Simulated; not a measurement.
## V_N-Be_Ga in GaN (F-43m), charge +2

Wanted: the geometry of V_N-Be_Ga at charge +2 in GaN (F-43m), and the states that it brings. We take a cell of 54 host atoms with 1 site emptied and Be put on another atom's site.

Main program and level: unnamed code; plane-wave PAW DFT, r2SCAN; relaxation of all atoms of a supercell at fixed charge in a uniform background; PAW set soft_1.

## 1. Set-up

The cell holds 53 atoms: 26 Ga, 26 N and 1 Be. Cell: a = 9.542 Å, b = 9.542 Å, c = 9.542 Å, α = 60.0°, β = 60.0°, γ = 60.0°. It derives from GaN (space group F-43m). Nearest the centre at fractional (0.375, 0.542, 0.375): Be32 at 0.97 Å, N33 at 2.45 Å, N16 at 2.45 Å, N31 at 2.45 Å, Ga44 at 2.45 Å, Ga28 at 2.45 Å, Ga27 at 2.45 Å, Ga34 at 3.33 Å. The cell carries charge +2.

As a file:

```xyz
53
Lattice="0.0000 6.7473 6.7473 6.7473 0.0000 6.7473 6.7473 6.7473 0.0000" Properties=species:S:1:pos:R:3 pbc="T T T"
Ga    0.0000    0.0000    0.0000
N     1.1245    1.1245    1.1245
Ga    2.2491    2.2491    0.0000
N     3.3736    3.3736    1.1245
Ga    4.4982    4.4982    0.0000
N     5.6227    5.6227    1.1245
Ga    2.2491    0.0000    2.2491
N     3.3736    1.1245    3.3736
Ga    4.4982    2.2491    2.2491
N     5.6227    3.3736    3.3736
Ga    6.7473    4.4982    2.2491
N     7.8718    5.6227    3.3736
Ga    4.4982    0.0000    4.4982
N     5.6227    1.1245    5.6227
Ga    6.7473    2.2491    4.4982
N     7.8718    3.3736    5.6227
Ga    8.9964    4.4982    4.4982
N    10.1209    5.6227    5.6227
Ga    0.0000    2.2491    2.2491
N     1.1245    3.3736    3.3736
Ga    2.2491    4.4982    2.2491
N     3.3736    5.6227    3.3736
Ga    4.4982    6.7473    2.2491
N     5.6227    7.8718    3.3736
Ga    2.2491    2.2491    4.4982
N     3.3736    3.3736    5.6227
Ga    4.4982    4.4982    4.4982
Ga    6.7473    6.7473    4.4982
N     7.8718    7.8718    5.6227
Ga    4.4982    2.2491    6.7473
N     5.6227    3.3736    7.8718
Be    6.7473    4.4982    6.7473
N     7.8718    5.6227    7.8718
Ga    8.9964    6.7473    6.7473
N    10.1209    7.8718    7.8718
Ga    0.0000    4.4982    4.4982
N     1.1245    5.6227    5.6227
Ga    2.2491    6.7473    4.4982
N     3.3736    7.8718    5.6227
Ga    4.4982    8.9964    4.4982
N     5.6227   10.1209    5.6227
Ga    2.2491    4.4982    6.7473
N     3.3736    5.6227    7.8718
Ga    4.4982    6.7473    6.7473
N     5.6227    7.8718    7.8718
Ga    6.7473    8.9964    6.7473
N     7.8718   10.1209    7.8718
Ga    4.4982    4.4982    8.9964
N     5.6227    5.6227   10.1209
Ga    6.7473    6.7473    8.9964
N     7.8718    7.8718   10.1209
Ga    8.9964    8.9964    8.9964
N    10.1209   10.1209   10.1209
```

Known beforehand: the electronic dielectric constant, 6.00, and the static one, 10.56, computed on the host (DFPT, PBEsol, on the r2SCAN cell), and a cell off the functional's own equilibrium shifts the ionic part.

The cell's shortest repeat is 9.5 Å.

## 2. Relaxation, r2SCAN

Each atom starts 0.05 Å or so off its site in a random direction: a symmetric start keeps its symmetry, and would miss off-centre moves and Jahn–Teller distortions. Forces are taken on a 2×2×2 shifted mesh. The cell holds 2 electrons fewer than the neutral one, with a uniform background that keeps it neutral on the whole.

Input file qp2.relax/input.yaml:

```yaml
crystal:
  lattice:
    - [0.0, 2.24909694, 2.24909694]
    - [2.24909694, 0.0, 2.24909694]
    - [2.24909694, 2.24909694, 0.0]
  atoms:
    - { symbol: Ga, position: [0.0, 0.0, 0.0] }
    - { symbol: "N", position: [0.25, 0.25, 0.25] }
  supercell: [3, 3, 3]
  defects: [{ vacancy: 27 }, { substitution: { at: 32, symbol: Be } }]
total_charge: 2
basis:
  ecutwfc: 500
  xc_grid: 2
hamiltonian:
  xc: r2scan
  pseudopotentials: { kind: paw, paw: { folder: soft_1 } }
kpoints:
  mp_grid: { grid: [2, 2, 2], shift: [0.5, 0.5, 0.5] }
scf:
  occupations: { method: fixed }
  max_iter: 100
output:
  forces: true
  charged_corrections:
    epsilon: 6.0
    static_epsilon: 10.56
    defect_position: [0.375, 0.541667, 0.375]
relax:
  f_tol: 0.02
  max_steps: 60
  random_displacement: { amplitude: 0.05, seed: 8911 }
checkpoint:
  write: "../qp2.relax.run"
  compress: false
  write_wavefunctions: false
  write_every: 100000
```

On the command line:

```console
$ dft run input.yaml --threads 8 --pin off --max-ram 18841MiB --backend cpu --events-out ev --progress --plain --runs-dir out
```

Numbers of over 12 decimals in the logs are rounded to 6 here.

Output:

```text
[... repeated set-up lines and file paths are left out, and long positions are rounded to six places ...]
Engine: dft, aarch64-unknown-linux-gnu
Pseudopotentials: kind: paw
Pseudopotential: Ga, paw, valence charge 13, recommended cutoff 500 eV (meta_gga), soft_1/Ga.paw
Pseudopotential: N, paw, valence charge 5, recommended cutoff 500 eV (meta_gga), soft_1/N.paw
Pseudopotential: Be, paw, valence charge 2, recommended cutoff 500 eV (meta_gga), soft_1/Be.paw
Functional definition: r2SCAN
  parameter k0 = 0.174
  parameter k1 = 0.065
  parameter a1 = 4.9479
  exchange = r2scan_x(k0 = k0, k1 = k1, a1 = a1)
  correlation = r2scan_c
Crystal: 53 atoms, lattice volume = 614.353 Å³
Basis set: ecut = 500 eV, 15593 PW (Γ), exchange–correlation on 144×144×144 points (8 copies of the dense FFT grid, shifted against one another)
Bands: 287, of which v1, the nominal top of the filled ones, is band 234 counted from 1 (233 counted from 0)
Symmetry: 1 space group operations
k-points: 4 of 8 (time reversal used)
Non-local potential: Ga, projectors of the file, l = 0: 2, l = 1: 2, l = 2: 3, l = 3: 1
Non-local potential: N, projectors of the file, l = 0: 2, l = 1: 2, l = 2: 1
Non-local potential: Be, projectors of the file, l = 0: 2, l = 1: 2, l = 2: 1
PAW form: soft (Blöchl's): semilocal exchange-correlation on the pseudo side does not see the compensation charge
PAW frozen core: Ga, regenerated for the run's functional (the file was generated under x = pbe(κ = 0.804, μ = 0.219515), c = pbe(β = 0.066725))
PAW frozen core: N, regenerated for the run's functional (the file was generated under x = pbe(κ = 0.804, μ = 0.219515), c = pbe(β = 0.066725))
PAW frozen core: Be, regenerated for the run's functional (the file was generated under x = pbe(κ = 0.804, μ = 0.219515), c = pbe(β = 0.066725))
PAW one-centre angular grid: Ga, 590 points (default); XC on 160 Gauss nodes
PAW one-centre angular grid: N, 302 points (default); XC on 160 Gauss nodes
PAW one-centre angular grid: Be, 302 points (default); XC on 224 Gauss nodes
Initial density: superposition of atomic densities (chi_scale 0.1, normalization cell, long waves kept (reshape's long-wave potential 0.20 eV rms))
Initial wavefunctions: pseudopotential atomic-orbital guess
Functional: x = r2scan, c = r2scan; τ floored in thin density (d = 2e-4 eV/Å³)
SCF iter   1: F=—  HF=-108711.396393 eV  |F-HF|=—  |Δ(HF+E_count)|=         —  Δρ=1.27e-1  dr2=8.00e1  dr2_τ=7.26e0  ethr=3.10e-3  ⟨swp⟩=4.0  Hψ=3011  notcnv=0  defer=197
preconditioner: auto → Resta (q_TF=auto, 2.607 Å⁻¹)  ε∞=4.3  [insulator: Δε(μ)=0.584 eV  Ē_g=17.977 eV  n_scr=168 (ndim 8)  ℏωp=32.4 eV  f_vac=0.000  ε∞_Penn≈4.3]
SCF iter   2: F=—  HF=-108693.587042 eV  |F-HF|=—  |Δ(HF+E_count)|=    1.78e1  Δρ=5.38e-2  dr2=1.04e1  dr2_τ=1.28e0  ethr=3.10e-3  ⟨swp⟩=3.0  Hψ=2205  notcnv=0  defer=204
SCF iter   3: F=—  HF=-108693.987369 eV  |F-HF|=—  |Δ(HF+E_count)|=   4.00e-1  Δρ=2.44e-2  dr2=3.73e0  dr2_τ=2.22e-1  ethr=2.23e-3  ⟨swp⟩=2.0  Hψ=1207  notcnv=0  defer=199
SCF iter   4: F=—  HF=-108693.738168 eV  |F-HF|=—  |Δ(HF+E_count)|=   2.49e-1  Δρ=1.12e-2  dr2=1.41e0  dr2_τ=1.18e-1  ethr=7.97e-4  ⟨swp⟩=2.0  Hψ=1584  notcnv=0  defer=204
SCF iter   5: F=—  HF=-108693.612075 eV  |F-HF|=—  |Δ(HF+E_count)|=   1.26e-1  Δρ=4.48e-3  dr2=1.08e-1  dr2_τ=4.79e-3  ethr=3.02e-4  ⟨swp⟩=2.0  Hψ=1224  notcnv=0  defer=204
SCF iter   6: F=—  HF=-108693.648344 eV  |F-HF|=—  |Δ(HF+E_count)|=   3.63e-2  Δρ=3.04e-3  dr2=7.29e-2  dr2_τ=6.64e-3  ethr=2.30e-5  ⟨swp⟩=3.0  Hψ=1853  notcnv=0  defer=204
SCF iter   7: F=—  HF=-108693.640654 eV  |F-HF|=—  |Δ(HF+E_count)|=   7.69e-3  Δρ=8.39e-4  dr2=8.63e-3  dr2_τ=2.92e-4  ethr=1.56e-5  ⟨swp⟩=2.0  Hψ=1821  notcnv=0  defer=204
SCF iter   8: F=—  HF=-108693.639910 eV  |F-HF|=—  |Δ(HF+E_count)|=   7.44e-4  Δρ=3.96e-4  dr2=1.48e-3  dr2_τ=8.54e-5  ethr=1.84e-6  ⟨swp⟩=2.0  Hψ=1210  notcnv=0  defer=204
SCF iter   9: F=—  HF=-108693.639915 eV  |F-HF|=—  |Δ(HF+E_count)|=   5.36e-6  Δρ=1.63e-4  dr2=1.81e-4  dr2_τ=1.76e-5  ethr=3.17e-7  ⟨swp⟩=2.0  Hψ=1797  notcnv=0  defer=204
SCF iter  10: F=—  HF=-108693.639946 eV  |F-HF|=—  |Δ(HF+E_count)|=   3.08e-5  Δρ=6.08e-5  dr2=2.20e-5  dr2_τ=2.17e-6  ethr=3.87e-8  ⟨swp⟩=2.0  Hψ=1802  notcnv=0  defer=204
SCF iter  11: F=—  HF=-108693.639951 eV  |F-HF|=—  |Δ(HF+E_count)|=   5.06e-6  Δρ=3.64e-5  dr2=1.10e-5  dr2_τ=1.18e-6  ethr=2.14e-9  ⟨swp⟩=3.0  Hψ=3036  notcnv=0
SCF iter  12: F=-108693.639949 eV  HF=-108693.639950 eV  |F-HF|=3.31e-7  |Δ(HF+E_count)|=   1.17e-6  Δρ=1.17e-5  dr2=8.76e-7  dr2_τ=9.71e-8  ethr=2.14e-9  ⟨swp⟩=3.0  Hψ=3034  notcnv=0
SCF 1 converged in 12 iterations: F = -108693.639949 eV  dr2 = 8.76e-7
  greatest PAW one-centre occupation: 0.994 electrons in one spin orbital (limit 2), on the Ga atom at site 49 (counted from 0), in its partial waves of l = 2
relax step   1: F+E_penalty+E_count = -108693.63994930 eV  Δ(F+E_penalty+E_count) = +0.000e0 eV  max|allowed force component| = 2.158e0 eV/Å  Δτ_max = 0.0000 Å  (12 SCF iters, dr2 threshold 1.00e-5 eV, accepted)
[... the SCF cycles and remarks between the steps are left out from here to the last step ...]
relax step   2: F+E_penalty+E_count = -108695.62326564 eV  Δ(F+E_penalty+E_count) = -1.983e0 eV  max|allowed force component| = 1.426e0 eV/Å  Δτ_max = 0.1981 Å  (7 SCF iters, dr2 threshold 1.00e-4 eV, accepted)
relax step   3: F+E_penalty+E_count = -108697.38365165 eV  Δ(F+E_penalty+E_count) = -1.760e0 eV  max|allowed force component| = 9.995e-1 eV/Å  Δτ_max = 0.1951 Å  (7 SCF iters, dr2 threshold 1.00e-4 eV, accepted)
relax step   4: F+E_penalty+E_count = -108697.75926329 eV  Δ(F+E_penalty+E_count) = -3.756e-1 eV  max|allowed force component| = 6.820e-1 eV/Å  Δτ_max = 0.1780 Å  (6 SCF iters, dr2 threshold 1.00e-4 eV, accepted)
relax step   5: F+E_penalty+E_count = -108697.85576081 eV  Δ(F+E_penalty+E_count) = -9.650e-2 eV  max|allowed force component| = 4.315e-1 eV/Å  Δτ_max = 0.1048 Å  (6 SCF iters, dr2 threshold 1.00e-4 eV, accepted)
relax step   6: F+E_penalty+E_count = -108697.89284914 eV  Δ(F+E_penalty+E_count) = -3.709e-2 eV  max|allowed force component| = 6.055e-2 eV/Å  Δτ_max = 0.0229 Å  (5 SCF iters, dr2 threshold 7.46e-5 eV, accepted)
SCF iter   1: F=—  HF=-108697.893397 eV  |F-HF|=—  |Δ(HF+E_count)|=         —  Δρ=7.89e-4  dr2=1.40e-3  dr2_τ=2.21e-3  ethr=4.81e-6  ⟨swp⟩=2.2  Hψ=2225  notcnv=0  defer=204
SCF iter   2: F=—  HF=-108697.894057 eV  |F-HF|=—  |Δ(HF+E_count)|=   6.59e-4  Δρ=3.94e-4  dr2=3.06e-4  dr2_τ=4.58e-6  ethr=3.00e-7  ⟨swp⟩=2.0  Hψ=2192  notcnv=0  defer=204
SCF iter   3: F=—  HF=-108697.894058 eV  |F-HF|=—  |Δ(HF+E_count)|=   1.08e-6  Δρ=5.52e-5  dr2=1.92e-5  dr2_τ=2.30e-6  ethr=6.55e-8  ⟨swp⟩=2.0  Hψ=1859  notcnv=0  defer=186
SCF iter   4: F=—  HF=-108697.894017 eV  |F-HF|=—  |Δ(HF+E_count)|=   4.09e-5  Δρ=2.85e-5  dr2=4.60e-6  dr2_τ=8.36e-7  ethr=4.10e-9  ⟨swp⟩=2.0  Hψ=1898  notcnv=0  defer=186
SCF iter   5: F=—  HF=-108697.894017 eV  |F-HF|=—  |Δ(HF+E_count)|=   3.82e-7  Δρ=1.03e-5  dr2=7.66e-7  dr2_τ=1.86e-8  ethr=9.82e-10  ⟨swp⟩=2.0  Hψ=1896  notcnv=0  defer=186
SCF iter   6: F=—  HF=-108697.894018 eV  |F-HF|=—  |Δ(HF+E_count)|=   1.13e-7  Δρ=4.20e-6  dr2=1.19e-7  dr2_τ=5.53e-9  ethr=1.64e-10  ⟨swp⟩=2.0  Hψ=1862  notcnv=0  defer=186
SCF iter   7: F=-108697.894018 eV  HF=-108697.894018 eV  |F-HF|=4.66e-9  |Δ(HF+E_count)|=   1.87e-8  Δρ=1.95e-6  dr2=2.42e-8  dr2_τ=1.22e-9  ethr=2.14e-11  ⟨swp⟩=4.0  Hψ=3466  notcnv=0
SCF 7 converged in 7 iterations: F = -108697.894018 eV  dr2 = 2.42e-8
relax step   7: F+E_penalty+E_count = -108697.89401753 eV  Δ(F+E_penalty+E_count) = -1.168e-3 eV  max|allowed force component| = 1.338e-2 eV/Å  Δτ_max = 0.0069 Å  (7 SCF iters, accepted)
NSCF: frozen V_eff on 4 k-points
the band table was solved once a step of the walk had ended and its energy, with any forces and stress, was formed, with the checks that follow a solve (4470 applications of the Hamiltonian). They found nothing against the state; [...]
iter 1 solved again at ethr=5.16e-12 eV; its pass at ethr=3.10e-3 eV (dr2=2.41e-8 eV) is discarded
SCF iter   1: F=—  HF=-108697.894018 eV  |F-HF|=—  |Δ(HF+E_count)|=         —  Δρ=1.95e-6  dr2=2.42e-8  dr2_τ=1.22e-9  ethr=5.16e-12  ⟨swp⟩=1.0  Hψ=3200  notcnv=0
SCF iter   2: F=-108697.894018 eV  HF=-108697.894018 eV  |F-HF|=1.44e-9  |Δ(HF+E_count)|=   1.06e-9  Δρ=1.03e-6  dr2=7.12e-9  dr2_τ=3.02e-10  ethr=5.16e-12  ⟨swp⟩=3.0  Hψ=3036  notcnv=0
SCF 8 converged in 2 iterations: F = -108697.894018 eV  dr2 = 7.12e-9
NSCF: frozen V_eff on 4 k-points
the band table was solved once a step of the walk had ended and its energy, with any forces and stress, was formed, with the checks that follow a solve (3469 applications of the Hamiltonian). They found nothing against the state; [...]
SCF converged after 2 iterations
Free energy (F): -108697.894018 eV
Harris-Foulkes:  -108697.894018 eV  (|F-HF|=1.44e-9)
Internal energy: -108697.894018 eV  (E = F + TS)
E sigma→0 (E₀):  -108697.894018 eV
Fermi energy:    8.975758 eV
--- Per-component energies (eV) ---
  E_band       = -573.990269
  E_kinetic    = 6240.123392
  E_local      = -39291.338486  (includes V_loc(G=0)·N_el)
  E_nonlocal   = -1382.667795
  E_hartree    = 24516.326651
  E_xc         = -3010.133692
  E_vxc        = -3632.721728  (∫ρ·V_xc dr)
  E_paw        = -55726.110443  (= ΣΔE_a)
  E_vpaw       = -11738.352575  (= ΣTr[D̂ρ^β])
  E_aug_tail   = 0.000535  (compensation charges beyond the density's cutoff)
  E_vtau       = 198.313266  (kinetic-family band-sum trace: ∫τ·v_τ [+ j·A + Jᵃ·Aᵃ] dr)
  E_ewald      = -40026.333768
  E_core_change = -17.760411  (= ΣΔE_core)
  E_smearing   = -0.000000  (= −TS)
  E_closure    = 0.000000  (closes the sum)
  E_deformation_potential = 35.282552  (in the stress; not in F)
  Σ components = -108697.894018   (vs F -108697.894018, Δ=0.00e0)
--- Forces (eV/Å), atoms counted from 1 ---
  atom   1  Ga     0.00062540     0.00115854     0.00001015
  atom   2  N     -0.00235992     0.00163136    -0.00079628
  [... 13 atoms left out ...]
  atom  16  N      0.00004426     0.00472425    -0.00971724
  [... 10 atoms left out ...]
  atom  27  Ga    -0.00260630    -0.01092737    -0.00417740
  atom  28  Ga     0.01005216     0.00260183    -0.00277626
  [... 2 atoms left out ...]
  atom  31  N     -0.00953997     0.00259460    -0.00274849
  atom  32  Be     0.00544639    -0.01054849     0.01004555
  atom  33  N      0.00003060     0.01035775    -0.00454440
  atom  34  Ga     0.00253002    -0.00434515    -0.00086708
  [... 9 atoms left out ...]
  atom  44  Ga    -0.00313301     0.00272113     0.00960469
  [... 3 atoms left out ...]
  atom  48  Ga     0.00173953     0.00136007     0.00587484
  [... 1 atom left out ...]
  atom  50  Ga    -0.00112288    -0.00284090     0.00387064
  [... 3 atoms left out ...]
  max |Σ_I F_I| component: 3.47e-3 eV/Å
--- Charged-cell corrections in eV (Makov–Payne, q = +2.000 e, ε = 10.560) ---
  F (periodic)     = -108697.894018  (uncorrected; the corrections below are reported, never added to it)
  E_corr1          = +0.926584  (monopole, q²α_M/2εL)
  F Makov-Payne    = -108696.967434  (F + E_corr1; no measured alignment; for a localised charge, not one spread in a band: unchecked)
  no potential alignment in this run, which stands beside a crystal: run the host's input off dft write-host-input, and read the two finished runs by dft place-levels (neither reads a slab, a wire or a sheet, whose cell leaves a vacuum)
--- Band table (eV) ---
  k-point 0: bands = ["-7.7064", "-7.3512", "-7.2726", "-7.1684", [... 279 left out ...] "18.4527", "18.4619", "18.6008", "18.7513"]
  k-point 1: bands = ["-7.5619", "-7.4335", "-7.3598", "-7.1693", [... 279 left out ...] "18.1418", "18.2951", "18.4910", "18.7790"]
  [... further k-points left out ...]
--- Relaxed structure (7 steps of the walk, 7 accepted, 0 SCFs on fresh bases) ---
  F+E_penalty+E_count = -108697.89401753 eV   max|allowed force component| = 1.338e-2 eV/Å
  atoms:
    - { symbol: Ga, position: [-2.7571249907510292e-5, 0.000319, -0.000422] }
    - { symbol: N, position: [0.082695, 0.086067, 0.082296] }
    [... 13 atoms left out ...]
    - { symbol: N, position: [0.101312, 0.745718, 0.410026] }
    [... 10 atoms left out ...]
    - { symbol: Ga, position: [0.318955, 0.316291, 0.318555] }
    - { symbol: Ga, position: [0.318942, 0.316267, 0.713305] }
    [... 2 atoms left out ...]
    - { symbol: N, position: [0.410426, 0.745709, 0.100951] }
    - { symbol: Be, position: [0.314371, 0.724572, 0.314054] }
    - { symbol: N, position: [0.410390, 0.745759, 0.409974] }
    - { symbol: Ga, position: [0.331412, 0.671430, 0.660596] }
    [... 9 atoms left out ...]
    - { symbol: Ga, position: [0.713703, 0.316264, 0.318552] }
    [... 3 atoms left out ...]
    - { symbol: Ga, position: [0.661004, 0.671399, 0.003642] }
    [... 1 atom left out ...]
    - { symbol: Ga, position: [0.660987, 0.671424, 0.331018] }
    [... 3 atoms left out ...]
```

It took 5.9 min on 8 threads of Arm Neoverse N1, shared host; peak memory 4.7 GiB.

Step by step:

```
step  energy less that of the first step (eV)  largest force component (eV/Å)
   1                                   0.0000                          2.1583
   2                                  -1.9833                          1.4264
   3                                  -3.7437                          0.9995
   4                                  -4.1193                          0.6820
   5                                  -4.2158                          0.4315
   6                                  -4.2529                          0.0605
   7                                  -4.2541                          0.0134
```

The atoms that moved most (Å, from the sites as typed, ahead of the random displacement, the mean shift of all atoms taken out):

```
atom      dx      dy      dz  length
Be32   0.259  -0.260   0.259   0.449
Ga44  -0.216   0.216   0.198   0.364
Ga28   0.198   0.216  -0.216   0.364
Ga27  -0.216  -0.198  -0.216   0.364
 N31   0.089   0.075  -0.075   0.138
 N33  -0.075  -0.089  -0.075   0.138
 N16  -0.075   0.075   0.089   0.138
Ga19   0.008   0.042  -0.042   0.060
```

The largest force component ends at 0.0134 eV/Å, within the tolerance of 0.02 eV/Å. The energy fell by 4.25 eV, counted from the randomly displaced start.

The atoms nearest to the centre after the run:

```
atom  distance (Å)
Be32         1.425
 N16         2.327
 N31         2.329
 N33         2.332
Ga27         2.792
Ga28         2.795
Ga44         2.798
Ga15         3.290
Ga30         3.292
Ga17         3.292
Ga48         3.295
Ga34         3.295
Ga50         3.297
 N10         3.307
 N26         3.309
 N12         3.309
```

## 3. Outcome

```json
{"charge": "+2", "total moment": "none, the run has no spin polarisation", "energy gained in the first finished relaxation of this state as set up": "4.25 eV, from the randomly displaced start", "largest displacement from the ideal sites": "0.45 Å", "atoms nearest to the centre": "Be 1.43, N 2.33, N 2.33, N 2.33, Ga 2.79, Ga 2.80, Ga 2.80 Å"}
```

At charge +2 the cell relaxes by 4.25 eV from its start (a figure that depends in part on that start) in its first finished relaxation; after the last one (r2SCAN) atoms stand up to 0.45 Å from the ideal sites. The energy fell by 4.254 eV from the randomly displaced start; against the sites as typed, Be32 ends farthest off, by 0.45 Å, once the mean shift is taken out. The character of the states at the filling edge was not obtained, because no run with that analysis finished for this charge. Limits: r2SCAN makes the gap too small and tends to spread out bound carriers.

[Logs are printed without paths, hosts, clocks, repeated set-up lines and the standing remarks that a program may print on its own settings, such as how far it seeks lower states.]

[Hosts, paths, dates, database ids (printed as entryN), source tags and the programs' standing remarks are cut or masked in the printed files.]

[A defect's name tells the site on which it was built; relaxed atoms can leave that site.]

[For some hosts the program warned that the k-mesh of the response run may be too coarse for force constants and the static dielectric constant; such warnings are not shown here.]
